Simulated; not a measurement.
Entries from a set of simulations; values are calculated unless marked as measured.

```
ZrRhS3, from a guessed structure to a relaxed one
1.0
     4.49983    0.00000    0.00000
     0.00000    4.49983    0.00000
     0.00000    0.00000    4.49983
Rh Zr S
1 1 3
Direct
  0.00000 0.00000 0.00000
  0.50000 0.50000 0.50000
  0.50000 0.00000 0.00000
  0.00000 0.50000 0.00000
  0.00000 0.00000 0.50000
# method: DFT, PBEsol, plane-wave PAW, files of the set soft_1, scalar-relativistic, no spin, cell and ions relaxed at zero pressure; PAW set soft_1 (and 1 further level or step)
# program: unnamed code
# settings of one run: cutoff 420 eV, 6×6×6 k-mesh, Fermi-Dirac occupations, smearing width 0.05 eV, PAW set soft 1
# cost: 2 runs, 6.9 s in all on 4 threads of Intel Xeon at 2.60GHz (Ice Lake), shared host (the runs of this entry)
# notes: This run has no spin polarisation although its electron count is odd. Bands cross the Fermi level, so it is a metal or semimetal at this level. The electron count is odd, which forces that without spin polarisation or a larger cell. The runs have no spin, and magnetism wasn’t tested.
# space group, relaxed: Pm-3m
# conventional cell: a = 4.500, b = 4.500, c = 4.500 Å; α = 90.0°, β = 90.0°, γ = 90.0°
# volume per atom: 18.22 Å³ (guess 17.70)
```

[Logs are printed without paths, hosts, clocks, repeated set-up lines and the standing remarks that a program may print on its own settings, such as how far it seeks lower states.]

[Hosts, paths, dates, database ids (printed as entryN), source tags and the programs' standing remarks are cut or masked in the printed files.]
